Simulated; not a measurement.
**ScBr3 (model cell, started as ReO3 type): following an unstable mode**

Which phase does ScBr3 (model cell, started as ReO3 type) fall into along its unstable mode, and how much energy does it gain?

Main program and level: unnamed code; DFT PBE, scalar-relativistic, plane waves, PAW.

The structure was built from a prototype and need not be the compound's stable phase.

### Step 1. Set-up

It takes space group Pm-3m (No. 221, cubic). The conventional cell has a = 5.303 Å, b = 5.303 Å, c = 5.303 Å, α = 90.00°, β = 90.00°, γ = 90.00°. Nearest to Sc lie 6 Br at 2.65 Å. Br has 2 Sc at 2.65 Å nearest. Farther neighbours and most contacts between anions are not listed.

### Step 2. Response at finite wavevector

The cell comes from relaxations at this level that are not shown. Stability and thermal properties need the whole zone. Linear response on a 2×2×2 q mesh gives force constants as far as a supercell of that size would, and the tensors from the zone-centre run are typed in so that the long-range dipole term is interpolated apart.

File input.yaml:

```yaml
crystal:
  lattice:
    - [5.3026677819, 0.0, 0.0]
    - [0.0, 5.3026677819, 0.0]
    - [0.0, 0.0, 5.3026677819]
  atoms:
    - { symbol: Sc, position: [0.0, 0.0, 0.0] }
    - { symbol: Br, position: [0.5, 0.0, 0.0] }
    - { symbol: Br, position: [0.0, 0.5, 0.0] }
    - { symbol: Br, position: [0.0, 0.0, 0.5] }
kpoints:
  mp_grid: { grid: [6, 6, 6] }
hamiltonian:
  xc: pbe
scf:
  occupations: { method: fixed }
output:
  eigenvalues: true
phonons:
  method: dfpt
  qmesh: [2, 2, 2]
  temperatures: { t_max: 1000, t_step: 50 }
  qpath:
    path:
      - [[0.0, 0.0, 0.0], [0.0, 0.5, 0.0], [0.5, 0.5, 0.0], [0.0, 0.0, 0.0], [0.5, 0.5, 0.5], [0.0, 0.5, 0.0]]
      - [[0.5, 0.5, 0.5], [0.5, 0.5, 0.0]]
    npoints: 10
  non_analytic_term:
    high_frequency_dielectric_tensor: [[4.3403, 0.0, 0.0], [0.0, 4.3403, 0.0], [0.0, 0.0, 4.3403]]
    born_effective_charges:
      - { species: Sc, tensor: [[5.1803, 0.0, 0.0], [0.0, 5.1803, 0.0], [0.0, 0.0, 5.1803]] }
      - { species: Br, tensor: [[-4.1901, 0.0, 0.0], [0.0, -0.4951, 0.0], [0.0, 0.0, -0.4951]] }
      - { species: Br, tensor: [[-0.4951, 0.0, 0.0], [0.0, -4.1901, 0.0], [0.0, 0.0, -0.4951]] }
      - { species: Br, tensor: [[-0.4951, 0.0, 0.0], [0.0, -0.4951, 0.0], [0.0, 0.0, -4.1901]] }
    source: "zone-centre run at this cell"
```

Started as:

```bash
dft run input.yaml --threads 4 --pin off --max-ram 7168MiB --backend cpu --events-out ev --progress --plain --runs-dir out
```

Numbers of over 12 decimals in the logs are rounded to 6 here.

The log of the run:

```text
Engine: dft, aarch64-unknown-linux-gnu
Pseudopotentials: kind: paw
Pseudopotential: Sc, paw, valence charge 11, recommended cutoff 420 eV (normal), Sc.paw
Pseudopotential: Br, paw, valence charge 7, recommended cutoff 420 eV (normal), Br.paw
Functional definition: PBE
  parameter kappa = 0.804
  parameter beta = 0.066725
  exchange = pbe_x(kappa = kappa, mu = beta*pi^2/3)
  correlation = pbe_c(beta = beta)
Crystal: 4 atoms, lattice volume = 149.102 Å³
Basis set: ecut = 420 eV, 2945 PW (Γ), exchange–correlation on 72×72×72 points (8 copies of the dense FFT grid, shifted against one another)
Bands: 20, of which v1, the nominal top of the filled ones, is band 16 counted from 1 (15 counted from 0)
Symmetry: 48 space group operations
k-points: 20 of 216
Non-local potential: Sc, projectors of the file, l = 0: 3, l = 1: 2, l = 2: 3, l = 3: 1
Non-local potential: Br, projectors of the file, l = 0: 2, l = 1: 2, l = 2: 2
PAW form: soft (Blöchl's): semilocal exchange-correlation on the pseudo side does not see the compensation charge
PAW one-centre angular grid: Sc, 590 points (default); XC on 64 Gauss nodes
PAW one-centre angular grid: Br, 110 points (default); XC on 64 Gauss nodes
Initial density: superposition of atomic densities (neutral atoms: chi_scale 0, normalization atom), corrected by the library's trained network
Initial wavefunctions: pseudopotential atomic-orbital guess
Functional: x = pbe(κ = 0.804, μ = 0.219515), c = pbe(β = 0.066725)
SCF iter   1: F=—  HF=-10491.669148 eV  |F-HF|=—  |Δ(HF+E_count)|=         —  Δρ=1.44e-3  dr2=6.16e-3  ethr=1.77e-3  ⟨swp⟩=4.7  Hψ=1821  notcnv=0  defer=24
preconditioner: auto → Resta (q_TF=auto, 2.111 Å⁻¹)  ε∞=5.0  [insulator: Δε(μ)=1.838 eV  Ē_g=7.482 eV  n_scr=26 (ndim 8)  ℏωp=14.9 eV  f_vac=0.214  ε∞_Penn≈5.0  vacuum switching on, ρ_ref=4.1e-3 e/Å³]
SCF iter   2: F=—  HF=-10491.669257 eV  |F-HF|=—  |Δ(HF+E_count)|=   1.09e-4  Δρ=4.38e-4  dr2=2.21e-4  ethr=1.93e-5  ⟨swp⟩=3.0  Hψ=826  notcnv=0  defer=36
SCF iter   3: F=—  HF=-10491.669231 eV  |F-HF|=—  |Δ(HF+E_count)|=   2.56e-5  Δρ=2.04e-4  dr2=8.43e-5  ethr=6.92e-7  ⟨swp⟩=2.0  Hψ=762  notcnv=0  defer=35
SCF iter   4: F=—  HF=-10491.669213 eV  |F-HF|=—  |Δ(HF+E_count)|=   1.77e-5  Δρ=7.20e-5  dr2=1.02e-5  ethr=2.64e-7  ⟨swp⟩=2.6  Hψ=607  notcnv=0  defer=27
SCF iter   5: F=—  HF=-10491.669209 eV  |F-HF|=—  |Δ(HF+E_count)|=   4.24e-6  Δρ=1.17e-5  dr2=5.35e-7  ethr=3.19e-8  ⟨swp⟩=3.0  Hψ=781  notcnv=0  defer=1
SCF iter   6: F=—  HF=-10491.669212 eV  |F-HF|=—  |Δ(HF+E_count)|=   2.48e-6  Δρ=2.24e-6  dr2=1.52e-8  ethr=1.67e-9  ⟨swp⟩=2.2  Hψ=538  notcnv=0
SCF iter   7: F=—  HF=-10491.669212 eV  |F-HF|=—  |Δ(HF+E_count)|=   4.92e-9  Δρ=4.43e-7  dr2=5.95e-10  ethr=4.76e-11  ⟨swp⟩=2.0  Hψ=558  notcnv=0
SCF iter   8: F=—  HF=-10491.669212 eV  |F-HF|=—  |Δ(HF+E_count)|=  4.00e-11  Δρ=9.20e-8  dr2=1.68e-11  ethr=1.86e-12  ⟨swp⟩=2.5  Hψ=598  notcnv=0
SCF iter   9: F=-10491.669212 eV  HF=-10491.669212 eV  |F-HF|=7.28e-12  |Δ(HF+E_count)|=  1.46e-11  Δρ=2.26e-8  dr2=1.01e-12  ethr=1.00e-12  ⟨swp⟩=8.0  Hψ=2283  notcnv=0
SCF 1 converged in 9 iterations: F = -10491.669212 eV  dr2 = 1.01e-12
  greatest PAW one-centre occupation: 0.998 electrons in one spin orbital (limit 2), on the Sc atom at site 0 (counted from 0), in its partial waves of l = 0
NSCF: frozen V_eff on 20 k-points
NSCF: frozen V_eff on 64 k-points
DFPT response loops at q = (0, 0, 0) (fractional): preconditioner auto → none (the input reference at scf.mixing.eps_inf says where Resta's filter doesn't serve); β = 0.50; Broyden in place of MSR1
NSCF: frozen V_eff on 128 k-points
DFPT response loops at q = (0, 0, -0.5) (fractional): mixed as the last ones told, above
NSCF: frozen V_eff on 128 k-points
DFPT response loops at q = (0, -0.5, -0.5) (fractional): mixed as the last ones told, above
NSCF: frozen V_eff on 128 k-points
DFPT response loops at q = (-0.5, -0.5, -0.5) (fractional): mixed as the last ones told, above
SCF converged after 9 iterations
Free energy (F): -10491.669212 eV
Harris-Foulkes:  -10491.669212 eV  (|F-HF|=7.28e-12)
Internal energy: -10491.669212 eV  (E = F + TS)
E sigma→0 (E₀):  -10491.669212 eV
Fermi energy:    1.064710 eV
--- Per-component energies (eV) ---
  E_band       = -347.576049
  E_kinetic    = 660.556053
  E_local      = -2340.940840  (includes V_loc(G=0)·N_el)
  E_nonlocal   = 290.458799
  E_hartree    = 815.755300
  E_xc         = -898.353577
  E_vxc        = -440.363049  (∫ρ·V_xc dr)
  E_paw        = -7693.988015  (= ΣΔE_a)
  E_vpaw       = -148.797635  (= ΣTr[D̂ρ^β])
  E_aug_tail   = 0.000009  (compensation charges beyond the density's cutoff)
  E_ewald      = -1325.156940
  E_smearing   = -0.000000  (= −TS)
  E_closure    = 0.000000  (closes the sum)
  Σ components = -10491.669212   (vs F -10491.669212, Δ=0.00e0)
--- Band table (eV; the first three rows and the last of 20) ---
  k-point 0: bands = [... 12 lower, 0.2857, 0.5027, 0.5027, 0.5027, 2.9688, 2.9688, 2.9688, 3.6700]
  k-point 1: bands = [... 12 lower, 0.1586, 0.2466, 0.4438, 0.4438, 2.9733, 3.2333, 3.2333, 3.6706]
  k-point 2: bands = [... 12 lower, -0.2159, 0.1707, 0.4247, 0.4247, 2.9823, 3.6719, 3.7102, 3.7102]
  k-point 19: bands = [... 12 lower, -1.4233, 1.0647, 1.0647, 1.0647, 4.2879, 4.2879, 4.2879, 6.5159]
--- Phonons (Γ-DFPT): 3 representative perturbations + reference (Σ response iterations 9) ---
  ASR residual: 5.752e-5 → 0.000e0 eV/Å²; symmetrization residual: 6.879e-6 eV/Å²
  ASR residual per site (eV/Å²): 5.75e-5 4.06e-5 4.06e-5 4.06e-5
  Γ frequencies (cm⁻¹): 0.00 0.00 0.00 44.54 44.54 44.54 45.22 45.22 45.22 148.70 148.70 148.70
--- Phonons (arbitrary-q DFPT): 4 irreducible q on the 2×2×2 mesh ---
  q = [0.0000, 0.0000, 0.0000] (star 1, of the zone-centre solve; hermiticity 3.12e-6, symmetrization 5.19e-13): -0.00 -0.00 0.00 44.54 44.54 44.54 45.22 45.22 45.22 148.70 148.70 148.70
  q = [0.0000, 0.0000, -0.5000] (star 3, 7 solved perturbations in 400 linear systems a pass and spin channel, the states on 64 of 216 k-point pairs; hermiticity 1.13e-6, symmetrization 1.04e-7): 31.33 31.33 47.26 54.42 54.42 55.45 55.45 58.94 145.99 145.99 187.54 236.64
  q = [0.0000, -0.5000, -0.5000] (star 3, 7 solved perturbations in 400 linear systems a pass and spin channel, the states on 64 of 216 k-point pairs; hermiticity 6.34e-7, symmetrization 2.21e-7): -33.23 53.48 53.48 55.33 55.33 62.47 82.04 123.93 143.17 200.46 239.69 239.69
  q = [-0.5000, -0.5000, -0.5000] (star 1, 3 solved perturbations in 144 linear systems a pass and spin channel, the states on 64 of 216 k-point pairs; hermiticity 3.12e-7, symmetrization 8.38e-8): -33.19 -33.19 -33.19 81.85 81.85 81.85 119.22 119.22 211.17 244.76 244.76 244.76
  sum rule: each row above includes the acoustic sum rule's correction from the zone centre's row sums; it moved no ω² by more than (0.59 cm⁻¹)²
  mesh force constants: q→R imaginary residual 2.16e-40; ASR residual 5.752e-5 → 0.000e0 eV/Å²; symmetrization residual 8.882e-15 eV/Å²
  interpolated dispersion: 63 rows × 12 modes
  density of states and harmonic sums: on the 12×12×12 q-mesh, interpolated from the force constants of a 2×2×2 supercell (with the dipole–dipole term of supplied tensors)
  largest difference from the sums on the solved wave vectors: F 1.49e-1 eV, S 2.01e-4 and C_V 5.12e-5 eV/K
  zero-point energy: 0.076147 eV/cell   skipped modes (ω ≤ 0): 58, of them read as no rigid motion or as one in doubt: 55 (5.278e-1 modes/cell left out, lowest -33.23 cm⁻¹)   left out of the sums: 4.41e-2 of the cell's modes: C_V's classical limit lies that fraction below 3 k_B per atom; for a crystal, a wire or a layer, F and S can be off by more, and a phonons.interpolated_qmesh denser along its periods is the remedy for the sampling
```

The job ended after 69 s (4 threads of Arm Neoverse V2, shared host; peak memory 0.82 GiB; 4.5 min of CPU time).

The column dr2 measures how far the density is from self-consistency, as an energy; F and HF (Harris–Foulkes) agree once it is small.

Numbers from this step:

| Item | Value |
| --- | --- |
| gap on the k-mesh | 1.904 eV |
| volume per atom | 37.28 Å³ |
| sum-rule residual before enforcement | 5.75e-5 eV/Å² |
| lowest frequency on the path | -33.23 cm⁻¹ |
| point group | m-3m |
| highest frequency on the path or at a solved wavevector | 280.1 cm⁻¹ |
| highest optical mode at the zone centre (no LO-TO term) | 148.7 cm⁻¹ |
| lowest optical zone-centre mode | 44.54 cm⁻¹ |
| lowest mode on the q mesh (acoustic modes at Γ apart) | -33.23 cm⁻¹ |

Frequencies (cm⁻¹) solved at each irreducible wavevector; negative means imaginary. Frequencies by wavevector, by row:

| q in reciprocal lattice units | star | mode 1 | mode 2 | mode 3 | mode 4 | mode 10 | mode 11 | mode 12 |
| --- | --- | --- | --- | --- | --- | --- | --- | --- |
| 0 0 0 | 1 | 0 | 0 | 0 | 44.5 | 148.7 | 148.7 | 148.7 |
| 0 0 -0.5 | 3 | 31.3 | 31.3 | 47.3 | 54.4 | 146 | 187.5 | 236.6 |
| 0 -0.5 -0.5 | 3 | -33.2 | 53.5 | 53.5 | 55.3 | 200.5 | 239.7 | 239.7 |
| -0.5 -0.5 -0.5 | 1 | -33.2 | -33.2 | -33.2 | 81.8 | 244.8 | 244.8 | 244.8 |

Interpolated from a 2×2×2 q mesh, with the LO-TO term (at Γ the limit along the path; where Γ stands inside the path, tables give the limit on arrival). The phonon branches at the labelled points (cm⁻¹):

| point | branch 1 | branch 2 | branch 3 | branch 4 | branch 9 | branch 10 | branch 11 | branch 12 |
| --- | --- | --- | --- | --- | --- | --- | --- | --- |
| Γ | 0 | 0 | 0 | 44 | 91 | 149 | 149 | 280 |
| halfway | 24 | 24 | 46 | 48 | 131 | 147 | 147 | 266 |
| X | 31 | 31 | 47 | 54 | 146 | 146 | 188 | 237 |
| halfway | 9 | 44 | 46 | 53 | 145 | 158 | 216 | 236 |
| M | -33 | 54 | 54 | 55 | 143 | 200 | 240 | 240 |
| halfway | 22 | 37 | 44 | 50 | 140 | 146 | 160 | 258 |
| Γ | 0 | 0 | 0 | 44 | 91 | 149 | 149 | 280 |
| halfway | 22 | 22 | 25 | 66 | 146 | 169 | 169 | 253 |
| R | -33 | -33 | -33 | 82 | 211 | 245 | 245 | 245 |
| halfway | -3 | 16 | 23 | 66 | 160 | 178 | 227 | 238 |
| X | 31 | 31 | 47 | 54 | 146 | 146 | 188 | 237 |
| jump to R | -33 | -33 | -33 | 82 | 211 | 245 | 245 | 245 |
| halfway | -33 | 11 | 11 | 75 | 173 | 217 | 242 | 242 |
| M | -33 | 54 | 54 | 55 | 143 | 200 | 240 | 240 |

Symmetry leaves 4 wavevectors to solve. The lowest mode among them, the acoustic zeros apart, lies at q = (0, -0.5, -0.5) and is imaginary, 33.2i cm⁻¹, so the energy falls along it.

### Step 3. The mode frozen in, largest atomic shift 0 Å

The mode followed lies at q = (-0.5, -0.5, -0.5) with frequency 33.2i cm⁻¹ and is 3-fold degenerate, the softest among the wavevectors solved. At small amplitude the distorted cell has space group no. 74 by a symmetry search on the positions. The undistorted cell that holds it gives the zero of energy on the same k mesh.

System of this step: ScBr3 (model cell, started as ReO3 type). The structure is cubic, space group Pm-3m (No. 221). Conventional cell: a = 5.303 Å, b = 5.303 Å, c = 5.303 Å, α = 90.00°, β = 90.00°, γ = 90.00°. Nearest to Sc lie 6 Br at 2.65 Å. Nearest to Br lie 2 Sc at 2.65 Å. Farther neighbours and most contacts between anions are not listed.

File input.yaml:

```yaml
crystal:
  lattice:
    - [5.3026677819, 5.3026677819, 0.0]
    - [5.3026677819, 0.0, 5.3026677819]
    - [5.3026677819, 0.0, -5.3026677819]
  atoms:
    - { symbol: Sc, position: [0.0, 0.5, 0.5] }
    - { symbol: Sc, position: [0.0, 0.0, 0.0] }
    - { symbol: Br, position: [0.0, 0.25, 0.25] }
    - { symbol: Br, position: [0.0, 0.75, 0.75] }
    - { symbol: Br, position: [0.5, 0.25, 0.25] }
    - { symbol: Br, position: [0.5, 0.75, 0.75] }
    - { symbol: Br, position: [0.0, 0.25, 0.75] }
    - { symbol: Br, position: [0.0, 0.75, 0.25] }
kpoints:
  mp_grid: { grid: [6, 6, 6] }
hamiltonian:
  xc: pbe
scf:
  occupations: { method: gaussian, width: 0.02 }
output:
  forces: true
  stress: true
  eigenvalues: true
```

The log of the run:

```text
[...]
Crystal: 8 atoms, lattice volume = 298.204 Å³
Basis set: ecut = 420 eV, 5817 PW (Γ), exchange–correlation on 108×108×108 points (8 copies of the dense FFT grid, shifted against one another)
Bands: 40, of which v1, the nominal top of the filled ones, is band 32 counted from 1 (31 counted from 0)
Symmetry: 96 space group operations
[...]
k-points: 16 of 216
[...]
k-point 0: bands = [... 28 lower, 0.5027, 1.0648, 1.0648, 1.0648, 2.9691, 2.9691, 2.9691, 3.6703, ... 3 higher]
  k-point 1: bands = [... 28 lower, 0.4388, 0.9637, 0.9637, 1.0045, 3.0949, 3.1125, 3.1125, 3.8411, ... 3 higher]
  k-point 2: bands = [... 28 lower, 0.4600, 0.7303, 0.7303, 0.8469, 3.3614, 3.4250, 3.4250, 3.9657, ... 3 higher]
  k-point 15: bands = [... 28 lower, 0.2134, 0.2169, 0.4589, 0.8937, 3.2468, 3.7173, 3.8564, 3.9373, ... 3 higher]
[key lines of the parts left out:]
SCF converged after 6 iterations
Free energy (F): -20983.338613 eV
Fermi energy:    2.016924 eV
P = ⅓ Tr σ = 0.0027 GPa (0.027 kbar)
```

The job ended after 2.5 s (4 threads; peak memory 0.74 GiB; 9.2 s of CPU time).

This step gave:

| Item | Value |
| --- | --- |
| pressure | 0.002657 GPa |
| energy from the undistorted cell | 0 meV/atom |

At this level the gap is 1.90 eV on the k-mesh of the self-consistent run, which can miss the band edges.

### Step 4. The mode frozen in, largest atomic shift 0.6 Å

The atoms are moved along the unstable eigenvector, the largest shift by 0.6 Å, with the cell fixed.

input.yaml, the sections that differ from step 3:

```yaml
crystal:
  lattice:
    - [5.3026677819, 5.3026677819, 0.0]
    - [5.3026677819, 0.0, 5.3026677819]
    - [5.3026677819, 0.0, -5.3026677819]
  atoms:
    - { symbol: Sc, position: [0.0, 0.5, 0.5] }
    - { symbol: Sc, position: [0.0, 0.0, 0.0] }
    - { symbol: Br, position: [0.0, 0.2099952245, 0.2900047755] }
    - { symbol: Br, position: [0.0, 0.7900047755, 0.7099952245] }
    - { symbol: Br, position: [0.5, 0.2099952245, 0.2900047755] }
    - { symbol: Br, position: [0.5, 0.7900047755, 0.7099952245] }
    - { symbol: Br, position: [-0.0800095511, 0.3300095511, 0.8300095511] }
    - { symbol: Br, position: [0.0800095511, 0.6699904489, 0.1699904489] }
# kpoints, hamiltonian, scf, output: as in step 3
```

The log of the run:

```text
[...]
Crystal: 8 atoms, lattice volume = 298.204 Å³
Basis set: ecut = 420 eV, 5817 PW (Γ), exchange–correlation on 108×108×108 points (8 copies of the dense FFT grid, shifted against one another)
Bands: 40, of which v1, the nominal top of the filled ones, is band 32 counted from 1 (31 counted from 0)
Symmetry: 8 space group operations
[...]
k-points: 46 of 216
[...]
k-point 0: bands = [... 28 lower, 0.5959, 0.6679, 0.8630, 1.0074, 2.9931, 3.0133, 3.0637, 3.4990, ... 3 higher]
  k-point 1: bands = [... 28 lower, 0.5207, 0.6951, 0.8366, 0.9638, 3.0949, 3.1219, 3.1648, 3.6215, ... 3 higher]
  k-point 2: bands = [... 28 lower, 0.5266, 0.6439, 0.7567, 0.8278, 3.3329, 3.3590, 3.3970, 3.7895, ... 3 higher]
  k-point 45: bands = [... 28 lower, 0.3039, 0.3557, 0.4260, 0.7092, 3.2288, 3.5298, 3.6348, 3.6734, ... 3 higher]
[key lines of the parts left out:]
SCF converged after 7 iterations
Free energy (F): -20983.466352 eV
Fermi energy:    2.011181 eV
P = ⅓ Tr σ = -1.4465 GPa (-14.465 kbar)
```

Wall time 6.9 s (4 threads); peak memory 0.89 GiB; 27 s of CPU time.

Numbers from this step:

* pressure: -1.447 GPa
* gap on the k-mesh: 1.951 eV
* energy from the undistorted cell: -15.97 meV/atom

The energy, extrapolated to zero smearing, is -15.97 meV/atom against the undistorted cell.

The run ends at a pressure of -1.45 GPa, with forces up to 0.040 eV/Å.

### Step 5. Energy along the mode, all amplitudes (two of the runs are shown above)

An imaginary frequency means negative curvature, so the energy should fall and then rise again as anharmonic terms take over.

This step gave:

| Quantity | Value |
| --- | --- |
| depth at the lowest point sampled | 15.97 meV/atom |
| largest atomic shift at that point | 0.6 Å |

Energy from the parent against largest atomic shift:

| largest atomic shift (Å) | energy from the parent (meV/atom) |
| --- | --- |
| 0.000 | 0 |
| 0.040 | -0.129 |
| 0.080 | -0.513 |
| 0.140 | -1.54 |
| 0.220 | -3.67 |
| 0.320 | -7.17 |
| 0.450 | -12.1 |
| 0.600 | -16.0 |

Displacement at unit largest shift by atom:

| atom | x (Å) | y (Å) | z (Å) | size |
| --- | --- | --- | --- | --- |
| Sc1 | 0.000 | 0.000 | 0.000 | 0.000 |
| Sc2 | 0.000 | 0.000 | 0.000 | 0.000 |
| Br3 | 0.000 | 0.000 | -0.707 | 0.707 |
| Br4 | 0.000 | 0.000 | 0.707 | 0.707 |
| Br5 | 0.000 | 0.000 | -0.707 | 0.707 |
| Br6 | 0.000 | 0.000 | 0.707 | 0.707 |
| Br7 | 0.707 | -0.707 | 0.000 | 1.000 |
| Br8 | -0.707 | 0.707 | 0.000 | 1.000 |

The lowest of the steps tried is the last one, at 0.6 Å, 16.0 meV/atom below the parent; the bottom of the well need not coincide with a step.

(Continued in part 2 of 2.)

[Logs are printed without paths, hosts, clocks, repeated set-up lines and the standing remarks that a program may print on its own settings, such as how far it seeks lower states.]

[Hosts, paths, dates, database ids (printed as entryN), source tags and the programs' standing remarks are cut or masked in the printed files.]
